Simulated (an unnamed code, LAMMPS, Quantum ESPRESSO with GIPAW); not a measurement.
# Si13B4O32: from melt to NMR spectrum, part 4 of 4

LAMMPS, the unnamed code and Quantum ESPRESSO with GIPAW; PBE.

So far. Step 3 (Electric field gradients): The largest coupling is 7.3 MHz, on O48 (bridging B-O-Si).

**6. Sites, surroundings and shifts**

A spectrum shows classes of sites and no single atoms, so each atom is labelled by its neighbours.

Reference lines, from the same functional and files: 29Si: δ = (307.6 − σ) / 1.246, zero at TMS, fitted to 11 measured sites in Al2Si2O5(OH)4, Al2SiO5, BaSiO3, Li2Si2O5, LiAlSi2O6, Mg3Si4O10(OH)2, Na2Si2O5, SiO2 and SrLi2SiO4 and others, with a scatter of 1.4 ppm (standard error over the points kept); 11B: δ = (94.1 − σ) / 0.982, zero at BF3·OEt2, fitted to 4 measured sites in BN, Ca(BH4)2, CaB2Si2O8 and Na2Al2B2O7, with a scatter of 0.19 ppm (standard error over the points kept); 17O: δ = (263.5 − σ) / 1.182, zero at liquid water, fitted to 7 measured sites in Al2O3, Li2SO4·H2O, MgO, Na2Si2O5 and SiO2, with a scatter of 5.0 ppm (standard error over the points kept). Those crystals were relaxed in atoms and cell by the unnamed code on the PAW set used for this model (soft_1). The σ that goes into the lines is σ_iso plus the shape term of a spherical sample, 6.7 ppm here. The silicon line rests on four-coordinate oxides alone. NaBH4 (an ordered model of a disordered phase, 8 ppm off the line) was left out of the boron fit. Of the shifts, some of 29Si (fitted from -108.5 to -68 ppm) lie beyond the fitted range, where the error can exceed the scatter.

The shieldings hold no macroscopic shape term. Neighbours count within bond cut-offs, each next neighbour once, also across a shared edge; Qn counts bridges to any network cation, and angles are those at anions between two network cations; modifiers count anions within a fixed reach (Li 2.6, Na and Ca 3.0, Sr 3.2, Ba 3.4, K 3.45 Å to O), and bonds to H stay out of an anion's mean; (×n) marks like atoms. Qn is a tetrahedron with n bridging anions; a number in brackets is a coordination number. C_Q is for 11B and 17O.

```
atom      surroundings         further  mean bond (Å)  bridge angle (°)  σ_iso (ppm)  span (ppm)  δ_iso (ppm)  C_Q (MHz)   η_Q
 Si1                Q4  next 1 B, 3 Si          1.622               156        447.3        20.3       -117.6          -     -
 Si2                Q4  next 1 B, 3 Si          1.631               144        432.2        19.4       -105.4          -     -
 Si3                Q4  next 1 B, 3 Si          1.630               147        435.8        10.4       -108.2          -     -
 Si4                Q4  next 1 B, 3 Si          1.622               154        446.7        23.9       -117.1          -     -
 Si5                Q4       next 4 Si          1.629               150        437.6        33.2       -109.7          -     -
 Si6                Q4  next 2 B, 2 Si          1.623               151        441.8        12.6       -113.1          -     -
 Si7                Q4  next 1 B, 3 Si          1.619               151        442.3        22.5       -113.5          -     -
 Si8                Q4       next 4 Si          1.622               152        442.0        22.6       -113.2          -     -
 Si9                Q4  next 1 B, 3 Si          1.627               149        438.9        21.8       -110.7          -     -
Si10                Q4  next 1 B, 3 Si          1.626               149        439.6        14.1       -111.3          -     -
Si11                Q4  next 1 B, 3 Si          1.632               137        426.4        29.7       -100.8          -     -
Si12                Q4  next 1 B, 3 Si          1.627               156        447.0        15.3       -117.3          -     -
Si13                Q4  next 1 B, 3 Si          1.623               154        445.6         9.6       -116.2          -     -
 B14              B[3]       next 3 Si          1.367               156         80.8        13.1          6.7       2.27  0.15
 B15              B[3]       next 3 Si          1.371               144         77.2        11.4         10.3       2.42  0.07
 B16              B[3]       next 3 Si          1.372               149         78.8        11.6          8.7       2.27  0.17
 B17              B[3]       next 3 Si          1.371               147         78.7         7.1          8.8       2.30  0.02
 O18  bridging Si-O-Si               -          1.614               163        210.9           -         38.9      -6.53  0.07
 O19   bridging B-O-Si               -          1.511               131        172.0           -         71.7      -6.11  0.33
 O20  bridging Si-O-Si               -          1.627               136        211.6           -         38.2      -6.00  0.25
 O21  bridging Si-O-Si               -          1.631               162        215.4           -         35.0      -6.92  0.06
 O22  bridging Si-O-Si               -          1.623               151        213.6           -         36.5      -6.41  0.10
 O23  bridging Si-O-Si               -          1.634               133        207.0           -         42.1      -5.74  0.32
 O24   bridging B-O-Si               -          1.507               143        174.4           -         69.7      -6.50  0.36
 O25  bridging Si-O-Si               -          1.630               136        207.4           -         41.8      -6.18  0.21
 O26  bridging Si-O-Si               -          1.618               156        218.4           -         32.5      -6.54  0.09
 O27   bridging B-O-Si               -          1.507               137        180.9           -         64.2      -6.18  0.29
 O28   bridging B-O-Si               -          1.486               163        192.9           -         54.0      -7.27  0.53
 O29  bridging Si-O-Si               -          1.619               153        215.2           -         35.2      -6.35  0.13
 O30  bridging Si-O-Si               -          1.624               140        209.3           -         40.1      -5.95  0.22
 O31  bridging Si-O-Si               -          1.621               162        223.0           -         28.6      -6.82  0.05
 O32   bridging B-O-Si               -          1.501               128        181.4           -         63.8      -6.09  0.80
 O33  bridging Si-O-Si               -          1.616               161        220.4           -         30.8      -6.60  0.06
 O34  bridging Si-O-Si               -          1.622               148        220.8           -         30.4      -6.46  0.13
 O35  bridging Si-O-Si               -          1.624               157        210.1           -         39.5      -6.41  0.08
 O36  bridging Si-O-Si               -          1.635               129        202.0           -         46.4      -5.46  0.44
 O37   bridging B-O-Si               -          1.503               151        183.6           -         61.9      -6.83  0.39
 O38   bridging B-O-Si               -          1.488               167        192.4           -         54.5      -7.18  0.51
 O39  bridging Si-O-Si               -          1.626               141        214.6           -         35.7      -6.14  0.22
 O40  bridging Si-O-Si               -          1.623               172        214.2           -         36.0      -6.83  0.06
 O41  bridging Si-O-Si               -          1.625               155        211.1           -         38.6      -6.62  0.06
 O42  bridging Si-O-Si               -          1.614               159        217.3           -         33.4      -6.48  0.10
 O43   bridging B-O-Si               -          1.506               139        181.0           -         64.1      -6.28  0.34
 O44  bridging Si-O-Si               -          1.632               145        207.5           -         41.7      -6.42  0.17
 O45  bridging Si-O-Si               -          1.633               142        211.9           -         37.9      -6.12  0.18
 O46   bridging B-O-Si               -          1.500               151        184.0           -         61.6      -6.73  0.43
 O47   bridging B-O-Si               -          1.493               167        187.7           -         58.5      -7.14  0.58
 O48   bridging B-O-Si               -          1.495               165        191.0           -         55.7      -7.32  0.50
 O49   bridging B-O-Si               -          1.499               147        179.5           -         65.4      -6.56  0.49
```

Gathered by surroundings (P_Q = |C_Q| (1 + η²/3)^½):

```
nucleus      surroundings  atoms  scale  mean (ppm)       range (ppm)  mean P_Q (MHz)
   29Si                Q4     13  δ_iso      -111.9  -117.6 to -100.8               -
    11B              B[3]      4  δ_iso         8.6       6.7 to 10.3            2.32
    17O   bridging B-O-Si     12  δ_iso        62.1      54.0 to 71.7            6.94
    17O  bridging Si-O-Si     20  δ_iso        37.0      28.6 to 46.4            6.38
```

Simulated spectrum: 29Si MAS at 25 kHz, 7.05 T (59.7 MHz), lines broadened by 4 ppm; rigid lattice, with dipolar and J couplings left out.

δ (ppm), intensity and a bar:
```
    -84.1       0.00 
    -85.5       0.00 
    -87.0       0.00 
    -88.4       0.00 
    -89.8       0.00 
    -91.3       0.01 
    -92.7       0.01 
    -94.1       0.01 
    -95.6       0.02 
    -97.0       0.04 #
    -98.4       0.10 ###
    -99.9       0.21 ######
   -101.3       0.24 #######
   -102.8       0.20 ######
   -104.2       0.24 #######
   -105.6       0.34 ##########
   -107.1       0.43 #############
   -108.5       0.62 ##################
   -109.9       0.83 #########################
   -111.4       0.96 #############################
   -112.6       1.00 ##############################
   -112.8       1.00 ##############################
   -114.2       0.91 ###########################
   -115.7       0.89 ###########################
   -116.6       0.93 ############################
   -117.1       0.91 ###########################
   -118.5       0.60 ##################
   -120.0       0.24 #######
   -121.4       0.08 ##
   -122.9       0.03 #
   -124.3       0.02 #
   -125.7       0.02 
   -127.2       0.01 
   -128.6       0.01 
   -130.0       0.01 
   -131.5       0.01 
   -132.9       0.00 
   -134.2       0.00
```

Well-separated maxima, weaker and overlapping ones left out (ppm: height): -112.6: 1.00, -116.6: 0.93.

Simulated spectrum: 11B fast MAS, 9.4 T (128.4 MHz), central transition to second order, lines broadened by 1.2 ppm; rigid lattice, with dipolar and J couplings and satellite transitions left out.

δ (ppm), intensity and a bar:
```
     13.3       0.00 
     12.4       0.00 
     11.4       0.00 
     10.5       0.01 
      9.6       0.01 
      8.7       0.03 #
      7.8       0.15 #####
      6.9       0.47 ##############
      6.0       0.82 #########################
      5.4       0.90 ###########################
      5.1       0.89 ###########################
      4.1       0.88 ##########################
      3.2       0.88 ##########################
      2.3       0.80 ########################
      1.4       0.72 ######################
      0.5       0.69 #####################
     -0.4       0.69 #####################
     -1.3       0.73 ######################
     -2.2       0.86 ##########################
     -3.1       1.00 ##############################
     -3.1       1.00 ##############################
     -4.1       0.69 #####################
     -5.0       0.42 #############
     -5.9       0.28 ########
     -6.8       0.16 #####
     -7.7       0.12 ###
     -8.6       0.10 ###
     -9.5       0.10 ###
    -10.4       0.09 ###
    -11.3       0.06 ##
    -12.3       0.03 #
    -13.2       0.01 
    -14.1       0.00 
    -15.0       0.00 
    -15.9       0.00 
    -16.8       0.00 
    -17.7       0.00 
    -18.6       0.00
```

Well-separated maxima, weaker and overlapping ones left out (ppm: height): 5.4: 0.90, -3.1: 1.00.

Simulated spectrum: 17O fast MAS, 14.1 T (81.4 MHz), central transition to second order, lines broadened by 12 ppm; rigid lattice, with dipolar and J couplings and satellite transitions left out.

δ (ppm), intensity and a bar:
```
    120.1       0.00 
    112.9       0.00 
    105.8       0.00 
     98.6       0.00 
     91.4       0.00 
     84.2       0.00 
     77.1       0.01 
     69.9       0.02 #
     62.7       0.07 ##
     55.5       0.16 #####
     48.3       0.25 #######
     41.2       0.32 ##########
     34.0       0.45 #############
     26.8       0.71 #####################
     19.6       0.97 #############################
     16.6       1.00 ##############################
     12.4       0.96 #############################
      5.3       0.80 ########################
     -1.9       0.72 #####################
     -9.1       0.68 ####################
    -16.3       0.60 ##################
    -23.5       0.46 ##############
    -30.6       0.30 #########
    -37.8       0.17 #####
    -45.0       0.10 ###
    -52.2       0.06 ##
    -59.3       0.04 #
    -66.5       0.02 #
    -73.7       0.01 
    -80.9       0.00 
    -88.1       0.00 
    -95.2       0.00 
   -102.4       0.00 
   -109.6       0.00 
   -116.8       0.00 
   -124.0       0.00 
   -130.5       0.00
```

Well-separated maxima, weaker and overlapping ones left out (ppm: height): 16.6: 1.00.

**7. Outcome**

```yaml
non_bridging_anions_per_network_cation: 0.00
share_of_four_coordinate_boron: 0 of 4
29si_in_q4: 13 atoms, mean δ_iso -111.9 ppm
11b_b_with_3_neighbours: 4 atoms, mean δ_iso 8.6 ppm, mean P_Q 2.32 MHz
17o_bridging_b_o_si: 12 atoms, mean δ_iso 62.1 ppm, mean P_Q 6.94 MHz
17o_bridging_si_o_si: 20 atoms, mean δ_iso 37.0 ppm, mean P_Q 6.38 MHz
```

What this shows: The 49 atoms fall into 4 classes of surroundings; 29Si covers δ_iso -117.6 to -100.8 ppm over Q4. Over the 13 sites of class Q4, δ_iso falls with the mean bridging angle, by 0.96 ppm for each degree (correlation -0.98). The cell shrank by 0.8 % in volume. A cell this small, quenched at 20 K/ps, samples local units but gives no reliable shares of them. Strain and the lack of motion tend to raise the couplings of tetrahedral and modifier sites above measured ones. In tests on four oxide crystals this set-up gave field gradients 4 to 9 % above those of a second PAW code at oxygen, and 6 % below at Al in corundum. The response used a single k-point, (¼, ¼, ¼). In tests on three oxide cells of about 25 atoms that left errors of 1 to 3.5 ppm on Si and Al, under 1 ppm on B, Li and H and 5 to 12 ppm on O (r.m.s., against a shifted 2×2×2 mesh); other nuclei were not tested. Spans missed by up to 10 ppm on Si and Al and by tens of ppm on O, so none are given for anions.

Measured cost of this study's runs, whether or not they are used above (Si13B4O32, 49 atoms), on shared hosts:

| program | run | level | k-mesh | cutoff | hardware | wall time |
| --- | --- | --- | --- | --- | --- | --- |
| unnamed code | cell relaxation | PBE | 2×2×2 | 420 eV | 4 threads of Arm Neoverse V1 | 7.6 min |
| unnamed code | SCF and fields at the nuclei | PBE | 2×2×2 | 420 eV | 4 threads of Arm Neoverse V1 | 36 s |

Each time is that of one step. Some steps read the files of earlier runs, which need not all be listed here.

[Banner, clock, file and message-heading lines were taken out of the pw.x and gipaw.x logs.]

[Logs are printed without paths, hosts, clocks, repeated set-up lines and the standing remarks that a program may print on its own settings, such as how far it seeks lower states.]

[Hosts, paths, dates, database ids (printed as entryN), source tags and the programs' standing remarks are cut or masked in the printed files.]

[Where a shifted k mesh is named, it is that of the shielding runs; field gradients and relaxations by the unnamed code can have run on the unshifted mesh.]

[This study's Quantum ESPRESSO runs used a patched development version (8.0dev).]
